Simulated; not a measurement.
# H-capped C nanocrystal (octahedron) (26 atoms): a short ab initio trajectory, part 2 of 2

Aim: follow H-capped C nanocrystal (octahedron) (26 atoms) for a short time with forces from DFT, then look at structure and electrons in the last frame.

Kohn-Sham DFT, PBE+D3(BJ), PAW (set soft_2), plane waves.

So far. Step 2 (Dynamics started at 600 K): Over the second half of 100 fs the temperature averages 355 K with swings of 40 K r.m.s. The conserved energy stays within 0.40 meV/atom, peak to peak. From first frame to last H has the largest mean square displacement, 0.17 Å² at the end; the farthest move is 0.61 Å. The mean temperature of 355 K lies well off the 600 K of the input, so the thermostat hasn't yet brought the run to equilibrium. The run spans 0.10 ps, too short for its means to be equilibrium values.

### 4. Single point at the last frame

The last frame is solved again with fuller output, to read the electronic structure of a thermally displaced geometry.

Input file input.yaml:

```yaml
crystal:
  lattice:
    - [13.82562, 0.0, 0.0]
    - [0.0, 13.82562, 0.0]
    - [0.0, 0.0, 13.82562]
  atoms:
    - { symbol: C, position: [0.44026, 0.44727, 0.42356] }
    - { symbol: C, position: [0.37004, 0.50364, 0.49192] }
    - { symbol: C, position: [0.43458, 0.55722, 0.57103] }
    - { symbol: C, position: [0.49714, 0.373, 0.47767] }
    [... 16 atom lines left out ...]
    - { symbol: H, position: [0.43842, 0.42464, 0.65817] }
    - { symbol: H, position: [0.5265, 0.50703, 0.6897] }
    - { symbol: H, position: [0.46019, 0.68045, 0.47462] }
    - { symbol: H, position: [0.54569, 0.66067, 0.58116] }
    - { symbol: H, position: [0.68082, 0.52474, 0.56186] }
    - { symbol: H, position: [0.67446, 0.44566, 0.47114] }
kpoints:
  mp_grid: { grid: [1, 1, 1] }
hamiltonian:
  xc: pbe
  dispersion: d3bj
scf:
  occupations: { method: gaussian, width: 0.05 }
output:
  forces: true
  populations: true
  dos:
    method: { smearing: { sigma: 0.1 } }
    de: 0.1
    projected:
      site_lists:
        C: [C]
        H: [H]
        crystal: [0, 1, 2, 3, 4, 5, 6, 7, 8, 9]
        hydrogen: [10, 11, 12, 13, 14, 15, 16, 17, 18, 19, 20, 21, 22, 23, 24, 25]
  eigenvalues: true
  write_density: true
  write_potential: true
  volumetric_format: npy
```

Command:

```sh
dft run input.yaml --threads 4 --pin off --max-ram 8192MiB --backend cpu --events-out ev --progress --plain --runs-dir out
```

Numbers of over 12 decimals in the logs are rounded to 6 here.

Output:

```text
[...]
Crystal: 26 atoms, lattice volume = 2642.736 Å³
Basis set: ecut = 420 eV, 51627 PW (Γ), exchange–correlation on 192×192×192 points (8 copies of the dense FFT grid, shifted against one another)
Bands: 54, of which v1, the nominal top of the filled ones, is band 28 counted from 1 (27 counted from 0)
Symmetry: 1 space group operations
[...]
k-points: 1
[...]
SCF iter   1: F=—  HF=-2766.908417 eV  |F-HF|=—  |Δ(HF+E_count)|=         —  Δρ=1.82e-3  dr2=2.60e-1  ethr=1.77e-3  ⟨swp⟩=10.0  Hψ=389  notcnv=0  defer=6
[...]
SCF iter   8: F=-2766.849547 eV  HF=-2766.849547 eV  |F-HF|=5.11e-8  |Δ(HF+E_count)|=   7.20e-8  Δρ=6.62e-7  dr2=8.14e-9  ethr=1.79e-10  ⟨swp⟩=34.0  Hψ=635  notcnv=0
SCF 1 converged in 8 iterations: F = -2766.849547 eV  dr2 = 8.14e-9
[...]
WARN: The output density's exchange-correlation potential varies sharply where the density is thin. Do not read a vacuum level from v_tot or v_xc, or from such a field of the output density. On a cell that repeats whose density bears no net charge and no dipole along the vacuum's axis use v_es (v_loc + v_h of the components); [...]
SCF converged after 8 iterations
Free energy (F): -2766.849547 eV
[...]
Internal energy: -2766.849547 eV  (E = F + TS)
E sigma→0 (E₀):  -2766.849547 eV
Fermi energy:    -3.056622 eV
[...]
--- Forces (eV/Å), atoms counted from 1 ---
  atom   1  C     -2.39561070     0.89460933    -1.71174345
  atom   2  C      2.90585636     1.19004252     0.20118767
  atom   3  C     -0.16321280    -0.39510667    -2.39332872
  atom   4  C     -0.07953976    -0.05169549     0.96676805
  atom   5  C     -1.55041191     1.50641674    -1.06646003
  atom   6  C      0.41826299     0.41159228    -0.71165612
  atom   7  C     -2.10430707    -0.74902910     0.31519051
  atom   8  C      1.36922912    -1.14802506    -1.28324158
  atom   9  C     -0.41748086     0.13764710    -0.07067023
  atom  10  C     -1.51782974     0.46524943     1.05882143
  atom  11  H      1.02340190     0.13135392     1.19038520
  atom  12  H     -1.21319856    -0.87962277     0.49522659
  atom  13  H     -0.81567530     0.20502323    -0.37716897
  atom  14  H     -1.29090282     0.47979573     1.35490806
[...]
atom  25  H     -0.11907102     0.48340346     0.33493963
  atom  26  H      1.22814403    -1.03070379    -1.69157626
  max |Σ_I F_I| component: 3.92e-5 eV/Å
--- Band table (eV) ---
[...]
--- Löwdin populations: 26 sites ---
  site symbol       q [e]
     0      C      4.0796
     1      C      4.3103
     2      C      4.1162
[...]
25      H      0.7954
  spilling = 0.012226 (of n_electrons = 56.000000)
```

The job ended after 5.5 s (4 threads of Arm Neoverse V1, shared host; peak memory 1.3 GiB; 20 s of CPU time).

The program notes that the exchange-correlation potential is rough where the density is thin.

The run gave:

```
free energy                                      : -2766.8495 eV
free energy per atom                             : -106.4173 eV/atom
SCF cycles                                       : 8
r.m.s. force component                           : 1.002 eV/Å
longest force                                    : 3.147 eV/Å
Fermi energy                                     : -3.057 eV
gap (highest filled to lowest empty level) : 5.362 eV
spilling of the projection                       : 0.01223
```

Length of the force by element:

| element | coordination | atoms | mean length of the force (eV/Å) | spread | least | most |
| --- | --- | --- | --- | --- | --- | --- |
| C | all | 10 | 1.98 | 0.870 | 0.445 | 3.15 |
| H | all | 16 | 1.25 | 0.646 | 0.156 | 2.40 |

Löwdin charges by element (they lack the spilled electrons, 0.026 e an atom on average):

| element | coordination | atoms | mean charge (e) | spread | least | most |
| --- | --- | --- | --- | --- | --- | --- |
| C | all | 10 | -0.219 | 0.0925 | -0.319 | -0.0796 |
| H | all | 16 | 0.180 | 0.0178 | 0.148 | 0.205 |

By region:

| region | atoms | mean length of the force (eV/Å) |
| --- | --- | --- |
| crystal | 10 | 1.98 |
| hydrogen | 16 | 1.25 |

States in the cell by windows of 1 eV, zero at the Fermi level; the larger projections on atomic orbitals stand beside the total:

| from (eV) | to (eV) | total | crystal | C p | H s | hydrogen |
| --- | --- | --- | --- | --- | --- | --- |
| -10 | -9 | 2.0 | 1.4 | 1.3 | 0.5 | 0.5 |
| -9 | -8 | 0.0 | 0.0 | 0.0 | 0.0 | 0.0 |
| -8 | -7 | 8.0 | 5.4 | 4.7 | 2.4 | 2.4 |
| -7 | -6 | 6.4 | 5.1 | 5.0 | 1.2 | 1.2 |
| -6 | -5 | 5.7 | 4.1 | 4.0 | 1.5 | 1.5 |
| -5 | -4 | 7.6 | 5.9 | 5.9 | 1.7 | 1.7 |
| -4 | -3 | 4.4 | 3.3 | 3.2 | 1.1 | 1.1 |
| -3 | -2 | 4.0 | 2.8 | 2.8 | 1.2 | 1.2 |
| -2 | 2 | 0.0 | 0.0 | 0.0 | 0.0 | 0.0 |
| 2 | 3 | 2.0 | 0.3 | 0.0 | 0.5 | 0.5 |
| 3 | 4 | 15.2 | 1.3 | 0.7 | 1.9 | 1.9 |
| 4 | 5 | 22.5 | 1.1 | 0.6 | 1.4 | 1.4 |

Between -18 and -10 eV lie 18 more states.

The levels nearest the highest filled one (over half full), pooled over k-points and spins:

| level less the highest filled one (eV) | occupation |
| --- | --- |
| -1.52 | 2 |
| -1.37 | 2 |
| -1.16 | 2 |
| -0.733 | 2 |
| -0.132 | 2 |
| 0 | 2 |
| 5.36 | 0 |
| 6.14 | 0 |
| 6.16 | 0 |
| 6.22 | 0 |
| 6.41 | 0 |
| 6.44 | 0 |

Valence density in the ac plane at fractional y = 0.494, with atoms of C and H within 0.2 Å of it. It is the smooth field of the valence electrons, not physical close to the nuclei.

Ten steps, logarithmic in the rise over the least value, from '0' (0.0 e/Å³) to '9' (1.8 e/Å³), each cell a mean:
```
000000000000000000000000000000000000000
000000000000000000000000000000000000000
000000000000000000000000000000000000000
000000000000000000000000000000000000000
000000000000000000000000000000000000000
000000000000000001122210000000000000000
000000000000000123467642000000000000000
000000000000001346899853100000000000000
000000000000012468999753222110000000000
000000000011234578998765555531000000000
000000000124677777766678898752000000000
000000000136899986544679999742000000000
000000000125799987654578998641000000000
000000000013567888887666655421000000000
000000000001234578999864321100000000000
000000000000012346799975210000000000000
000000000000001123568974200000000000000
000000000000000001234442100000000000000
000000000000000000001110000000000000000
000000000000000000000000000000000000000
000000000000000000000000000000000000000
000000000000000000000000000000000000000
000000000000000000000000000000000000000
000000000000000000000000000000000000000
```
Columns run along a (13.8 Å), rows up along c (13.8 Å). Atoms in or near the plane, at fractional coordinates: C at (0.37, 0.49), C at (0.48, 0.63), C at (0.63, 0.51), H at (0.54, 0.31), H at (0.53, 0.69).

Electrostatic potential energy in the ac plane at fractional y = 0.494, with atoms of C and H within 0.2 Å of it. With pseudopotentials it is smooth inside the atoms' cores, unlike the true potential.

Ten even steps from '0' (-19 eV) to '9' (1 eV), each cell a mean:
```
999999999999999999999999999999999999999
999999999999999999999999999999999999999
999999999999999999999999999999999999999
999999999999999999999999999999999999999
999999999999999999999999999999999999999
999999999999999999999999999999999999999
999999999999999999985689999999999999999
999999999999999997420279999999999999999
999999999999999971000589999999999999999
999999999999999863002688987899999999999
999999999998766666677764222589999999999
999999999998400037888750001799999999999
999999999999600026788863114899999999999
999999999999975520255788889999999999999
999999999999999864100279999999999999999
999999999999999997300169999999999999999
999999999999999999873048999999999999999
999999999999999999998889999999999999999
999999999999999999999999999999999999999
999999999999999999999999999999999999999
999999999999999999999999999999999999999
999999999999999999999999999999999999999
999999999999999999999999999999999999999
999999999999999999999999999999999999999
```
Columns run along a (13.8 Å; values clipped at the 3rd and 97th percentile), rows up along c (13.8 Å). Atoms in or near the plane, at fractional coordinates: C at (0.37, 0.49), C at (0.48, 0.63), C at (0.63, 0.51), H at (0.54, 0.31), H at (0.53, 0.69).

Mean Löwdin charges: C -0.22, H +0.18 e (they miss 1.2 % of the electrons, so they add up to more than the cell's charge). Charges this small depend on the projection, at times even in sign.

Local excerpt of 15 atoms (numbers count through the whole input) about C2, which bears the longest force; x, y, z are measured from there.

| atom | x | y | z | distance (Å) | bonds | Löwdin charge (e) | Fx | Fy | Fz (eV/Å) |
| --- | --- | --- | --- | --- | --- | --- | --- | --- | --- |
| C2 | 0.00 | 0.00 | 0.00 | 0.00 | 4 | -0.31 | 2.91 | 1.19 | 0.20 |
| H12 | -0.69 | -0.62 | 0.49 | 1.05 | 1 | 0.19 | -1.21 | -0.88 | 0.50 |
| H13 | -0.44 | 0.80 | -0.58 | 1.08 | 1 | 0.18 | -0.82 | 0.21 | -0.38 |
| C1 | 0.97 | -0.78 | -0.95 | 1.56 | 4 | -0.08 | -2.40 | 0.89 | -1.71 |
| C3 | 0.89 | 0.74 | 1.09 | 1.59 | 4 | -0.12 | -0.16 | -0.40 | -2.39 |
| H11 | 0.29 | -1.21 | -1.79 | 2.18 | 1 | 0.15 | 1.02 | 0.13 | 1.19 |
| H14 | 0.32 | 1.47 | 1.59 | 2.19 | 1 | 0.20 | -1.29 | 0.48 | 1.35 |
| C8 | 1.58 | -0.30 | 1.91 | 2.49 | 4 | -0.31 | 1.37 | -1.15 | -1.28 |
| C6 | 1.88 | 0.24 | -1.65 | 2.51 | 4 | -0.28 | 0.42 | 0.41 | -0.71 |
| C4 | 1.76 | -1.81 | -0.20 | 2.53 | 4 | -0.28 | -0.08 | -0.05 | 0.97 |
| C9 | 1.90 | 1.69 | 0.37 | 2.57 | 4 | -0.26 | -0.42 | 0.14 | -0.07 |
| H21 | 0.95 | -1.09 | 2.30 | 2.71 | 1 | 0.18 | -0.76 | -0.07 | 0.24 |
| H16 | 1.04 | -2.53 | 0.26 | 2.75 | 1 | 0.17 | 0.48 | 0.15 | -0.14 |
| H23 | 1.25 | 2.44 | -0.24 | 2.75 | 1 | 0.15 | 1.19 | -0.80 | 1.00 |
| H18 | 1.28 | 1.02 | -2.28 | 2.81 | 1 | 0.15 | 0.65 | -0.86 | 1.26 |

The column of bonds counts only the pairs H-C within 1.34 Å, C-C within 1.85 Å; other neighbours, such as metal atoms beside each other in a compound, aren't counted, and periodic images can show an atom twice.

### 5. Another try, on a changed input

A doubtful change is made on purpose, to see how the program answers.

This step: Kohn-Sham DFT, PBE+D3(BJ), PAW (set soft_2), localised support functions (low).

input.yaml, the sections that differ from step 4:

```yaml
scf:
  occupations: { method: gaussian, width: 0.05 }
  eigensolver: { kind: { support_functions: { accuracy: low } } }
  max_iter: 50
  mixing: { beta: 1.0, preconditioner: none, ndim: 1 }
output:
  forces: true
# crystal, kpoints, hamiltonian: as in step 4
```

Output:

```text
Warning: scf.eigensolver.kind.support_functions: disabling space-group detection — the functions' gradient is summed over unrotated k-points, so no spatial operation reduces the k-mesh or symmetrises the density; time reversal is kept, so that k and −k are solved as one point where they differ and the mesh holds both, and exact exchange and, on two spinor components, a DFT+U term hold to it where the run has them: [...]
settings of this run that can trade accuracy for cost: scf.eigensolver.kind.support_functions; scf.eigensolver.kind.support_functions.accuracy: low [...]
Engine: dft, aarch64-unknown-linux-gnu
Pseudopotentials: kind: paw
Pseudopotential: C, paw, valence charge 4, recommended cutoff 420 eV (normal), C.paw
Pseudopotential: H, paw, valence charge 1, recommended cutoff 420 eV (normal), H.paw
Functional definition: PBE
  parameter kappa = 0.804
  parameter beta = 0.066725
  exchange = pbe_x(kappa = kappa, mu = beta*pi^2/3)
  correlation = pbe_c(beta = beta)
Crystal: 26 atoms, lattice volume = 2642.736 Å³
Basis set: ecut = 420 eV, 51627 PW (Γ), exchange–correlation on 192×192×192 points (8 copies of the dense FFT grid, shifted against one another)
Bands: 40, of which v1, the nominal top of the filled ones, is band 28 counted from 1 (27 counted from 0)
Symmetry: 1 space group operations
k-points: 1
Non-local potential: C, projectors of the file, l = 0: 2, l = 1: 2, l = 2: 1
Non-local potential: H, projectors of the file, l = 0: 2, l = 1: 1
PAW form: soft (Blöchl's): semilocal exchange-correlation on the pseudo side does not see the compensation charge
PAW one-centre angular grid: C, 110 points (default); XC on 64 Gauss nodes
PAW one-centre angular grid: H, 110 points (default); XC on 64 Gauss nodes
Initial density: superposition of atomic densities (neutral atoms: chi_scale 0, normalization atom)
Initial wavefunctions: pseudopotential atomic-orbital guess
Functional: x = pbe(κ = 0.804, μ = 0.219515), c = pbe(β = 0.066725)
SCF iter   1: F=—  HF=-2776.795147 eV  |F-HF|=—  |Δ(HF+E_count)|=         —  Δρ=3.63e-2  dr2=4.33e1  ethr=1.00e-1
SCF iter   2: F=—  HF=-2791.679599 eV  |F-HF|=—  |Δ(HF+E_count)|=    1.49e1  Δρ=4.75e-2  dr2=1.28e2  ethr=7.73e-2
SCF iter   3: F=—  HF=-2893.672851 eV  |F-HF|=—  |Δ(HF+E_count)|=    1.02e2  Δρ=8.15e-2  dr2=4.23e2  ethr=7.73e-2
SCF iter   4: F=—  HF=-3426.475128 eV  |F-HF|=—  |Δ(HF+E_count)|=    5.33e2  Δρ=1.49e-1  dr2=3.10e3  ethr=7.73e-2
SCF iter   5: F=—  HF=-4581.362486 eV  |F-HF|=—  |Δ(HF+E_count)|=    1.15e3  Δρ=1.20e-1  dr2=2.48e3  ethr=7.73e-2
SCF iter   6: F=—  HF=-2840.618214 eV  |F-HF|=—  |Δ(HF+E_count)|=    1.74e3  Δρ=8.50e-2  dr2=1.10e3  ethr=7.73e-2
SCF iter   7: F=—  HF=-3924.155205 eV  |F-HF|=—  |Δ(HF+E_count)|=    1.08e3  Δρ=1.10e-1  dr2=1.73e3  ethr=7.73e-2
SCF iter   8: F=—  HF=-3611.086799 eV  |F-HF|=—  |Δ(HF+E_count)|=    3.13e2  Δρ=1.47e-1  dr2=3.52e3  ethr=7.73e-2
SCF iter   9: F=—  HF=-6140.967387 eV  |F-HF|=—  |Δ(HF+E_count)|=         —  Δρ=2.40e-1  dr2=5.64e3  ethr=7.73e-2
SCF iter  10: F=—  HF=-5726.820058 eV  |F-HF|=—  |Δ(HF+E_count)|=    4.14e2  Δρ=2.42e-1  dr2=7.99e3  ethr=7.73e-2
[...]
WARN: SCF iteration 11: the Harris–Foulkes energy stands at -5.7269e3 eV, against -2776.7951 eV at iteration 1 (that of least residual so far), and has stood under the runaway watch's bar for 3 iterations running; the SCF is not ended for it (`scf.max_iter` in the input reference has the rule and what to try)
[...]
SCF iter  47: F=—  HF=-5031.902174 eV  |F-HF|=—  |Δ(HF+E_count)|=    4.31e2  Δρ=1.66e-1  dr2=4.28e3  ethr=7.73e-2
SCF iter  48: F=—  HF=-4622.656181 eV  |F-HF|=—  |Δ(HF+E_count)|=    4.09e2  Δρ=1.67e-1  dr2=4.29e3  ethr=7.73e-2
SCF iter  49: F=—  HF=-5027.814834 eV  |F-HF|=—  |Δ(HF+E_count)|=    4.05e2  Δρ=1.67e-1  dr2=4.26e3  ethr=7.73e-2
SCF iter  50: F=—  HF=-4557.226403 eV  |F-HF|=—  |Δ(HF+E_count)|=    4.71e2  Δρ=1.68e-1  dr2=4.30e3  ethr=7.73e-2
Error: did not converge after 50 iterations: dr2 = 4.30e3 (threshold 5.20e-6), under the density mixer `anderson`, which `scf.mixing.algorithm: auto` chose by the deck's other keys (type `scf.mixing.algorithm: anderson` to keep it); raise `scf.max_iter`, [...]
```

Run time: 92 s. Hardware: 4 threads; peak memory 2.5 GiB.

Residual by cycle:

cycle, log10 residual and a bar from the least value:
```
        1        1.6 
        5        3.4 #####################
       10        3.9 ###########################
       14        4.0 ############################
       19        4.2 ##############################
       23        3.9 ###########################
       28        4.1 ##############################
       32        4.1 ##############################
       37        4.1 #############################
       41        3.9 ##########################
       46        3.6 ########################
       50        3.6 ########################
```

The run stopped without converging, so none of its numbers is a property of the system.

After 50 cycles the residual stands at 4300, against 9260 at cycle 26 and a least value of 43. The cap of 50 cycles in the input ended the loop.

The program's message: “Error: did not converge after 50 iterations: dr2 = 4.30e3 (threshold 5.20e-6), under the density mixer `anderson`, which `scf.mixing.algorithm: auto` chose by the deck's other keys (type `scf.mixing.a …”

The fault in the input: mixing far too strong (scf.mixing.beta = 1.0, scf.mixing.ndim = 1 and scf.mixing.preconditioner = "none"). The fix is to take out the scf.mixing keys.

### 6. Results

```yaml
mean_temperature_second_half: 354.8 K
temperature_swing_second_half: 39.66 K
slope_of_the_conserved_energy_against_time_by_least_squares: 0.7135 meV/atom/ps
free_energy_per_atom: -106.4173 eV/atom
r_m_s_force_component: 1.002 eV/Å
spacing_of_highest_filled_and_lowest_empty_level: 5.362 eV
wall_time_of_the_3_dft_runs: 8.4 min
```

In words: Over the second half of 100 fs the temperature averages 355 K with swings of 40 K r.m.s. The conserved energy stays within 0.40 meV/atom, peak to peak. The mean temperature of 355 K lies well off the 600 K of the input, so the thermostat hasn't yet brought the run to equilibrium. The run spans 0.10 ps, too short for its means to be equilibrium values. Counting bonds as in the table, all C atoms have 4 and all H atoms have 1 bonded neighbour. Between filled and empty levels lie 5.36 eV (at Γ alone); a semilocal functional tends to put such gaps too low.

What to keep in mind: The name gives the shape as built, which the classical minimisation can have changed.

[Logs are printed without paths, hosts, clocks, repeated set-up lines and the standing remarks that a program may print on its own settings, such as how far it seeks lower states.]

[Hosts, paths, dates, database ids (printed as entryN), source tags and the programs' standing remarks are cut or masked in the printed files.]
